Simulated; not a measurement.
Records of electronic-structure calculations.

```cif
data_hfte2
_symmetry_space_group_name_H-M 'P 1'
_symmetry_Int_Tables_number 1
_cell_length_a 3.9048
_cell_length_b 3.9048
_cell_length_c 21.5891
_cell_angle_alpha 90.000
_cell_angle_beta 90.000
_cell_angle_gamma 120.000
_cell_volume 285.08
loop_
_atom_site_label
_atom_site_type_symbol
_atom_site_fract_x
_atom_site_fract_y
_atom_site_fract_z
_atom_site_occupancy
Te1 Te 0.66667 0.33333 0.41688 1
Hf2 Hf 0.00000 0.00000 0.50000 1
Te3 Te 0.33333 0.66667 0.58312 1
_calc_subject '1T-HfTe2 monolayer in a perpendicular field'
_calc_method 'plane-wave DFT, PBE-D3(BJ), built-in PAW (set soft_1); PAW set soft_1 (and 1 further level or step)'
_calc_program 'unnamed code'
_calc_settings_of_one_run 'cutoff 420 eV, 12×12×1 k-mesh, smearing width 0.02585 eV, 1 layers, stack 1T-HfTe2 monolayer, PAW set soft 1'
_calc_cost '4 runs, 2.5 min in all on 2 threads of Arm Neoverse V1, shared host (the runs of this entry)'
_calc_notes 'The program’s warnings: xc potential rough in thin density. The main runs have no spin polarisation; a magnetic state could lie lower and would change these results. Spin-orbit coupling is left out, which matters for the bands of elements this heavy.'
_calc_gap_without_field 'none'
_calc_work_function_upper_face '4.68 eV'
_calc_equivalent_conductor_thickness_atoms_held '6.12 Å'
```

```cif
data_mncl2
_symmetry_space_group_name_H-M 'P 1'
_symmetry_Int_Tables_number 1
_cell_length_a 3.6602
_cell_length_b 3.6602
_cell_length_c 20.7996
_cell_angle_alpha 90.000
_cell_angle_beta 90.000
_cell_angle_gamma 120.000
_cell_volume 241.33
loop_
_atom_site_label
_atom_site_type_symbol
_atom_site_fract_x
_atom_site_fract_y
_atom_site_fract_z
_atom_site_occupancy
Cl1 Cl 0.66667 0.33333 0.43270 1
Mn2 Mn 0.00000 0.00000 0.50000 1
Cl3 Cl 0.33333 0.66667 0.56730 1
_calc_subject '1T-MnCl2 monolayer in a perpendicular field'
_calc_method 'plane-wave DFT, PBE-D3(BJ), built-in PAW (set soft_1); PAW set soft_1 (and 1 further level or step)'
_calc_program 'unnamed code'
_calc_settings_of_one_run 'cutoff 420 eV, 18×18×1 k-mesh, smearing width 0.02585 eV, collinear spin, 1 layers, stack 1T-MnCl2 monolayer, PAW set soft 1, starting moments 0.12 4.37 0.12 μB'
_calc_cost '4 runs, 3.4 min in all on 2 threads of Arm Neoverse V1, shared host (the runs of this entry)'
_calc_notes 'The run is spin-polarised, with a total moment of 5.00 μB a cell (absolute 5.00). The program’s warnings: stability check not made and xc potential rough in thin density. Semilocal functionals give gaps that are too small, and excitons are not included.'
_calc_gap_without_field '1.71 eV'
_calc_ionisation_energy_upper_face '6.28 eV'
_calc_electron_affinity_upper_face '4.57 eV'
_calc_equivalent_conductor_thickness_atoms_held '4.01 Å'
```

```cif
data_ge
_symmetry_space_group_name_H-M 'P 1'
_symmetry_Int_Tables_number 1
_cell_length_a 4.0213
_cell_length_b 4.0213
_cell_length_c 18.6859
_cell_angle_alpha 90.000
_cell_angle_beta 90.000
_cell_angle_gamma 120.000
_cell_volume 261.69
loop_
_atom_site_label
_atom_site_type_symbol
_atom_site_fract_x
_atom_site_fract_y
_atom_site_fract_z
_atom_site_occupancy
Ge1 Ge 0.66667 0.33333 0.48165 1
Ge2 Ge 0.33333 0.66667 0.51835 1
_calc_subject 'Germanene monolayer in a perpendicular field'
_calc_method 'plane-wave DFT, PBE-D3(BJ), built-in PAW (set soft_1); PAW set soft_1 (and 1 further level or step)'
_calc_program 'unnamed code'
_calc_settings_of_one_run 'cutoff 420 eV, 12×12×1 k-mesh, smearing width 0.02585 eV, 1 layers, stack germanene monolayer, PAW set soft 1'
_calc_cost '4 runs, 48 s in all on 2 threads of Arm Neoverse V1, shared host (the runs of this entry)'
_calc_notes 'The program’s warnings: xc potential rough in thin density. Spin-orbit coupling is left out.'
_calc_gap_without_field 'none'
_calc_work_function_upper_face '4.47 eV'
_calc_equivalent_conductor_thickness_atoms_held '3.43 Å'
```

[Logs are printed without paths, hosts, clocks, repeated set-up lines and the standing remarks that a program may print on its own settings, such as how far it seeks lower states.]

[Hosts, paths, dates, database ids (printed as entryN), source tags and the programs' standing remarks are cut or masked in the printed files.]

[Maps of the electrostatic potential energy from the program leave out the sawtooth potential of an applied field or a dipole correction, so their vacuum need not be flat; planar profiles and work functions include it.]
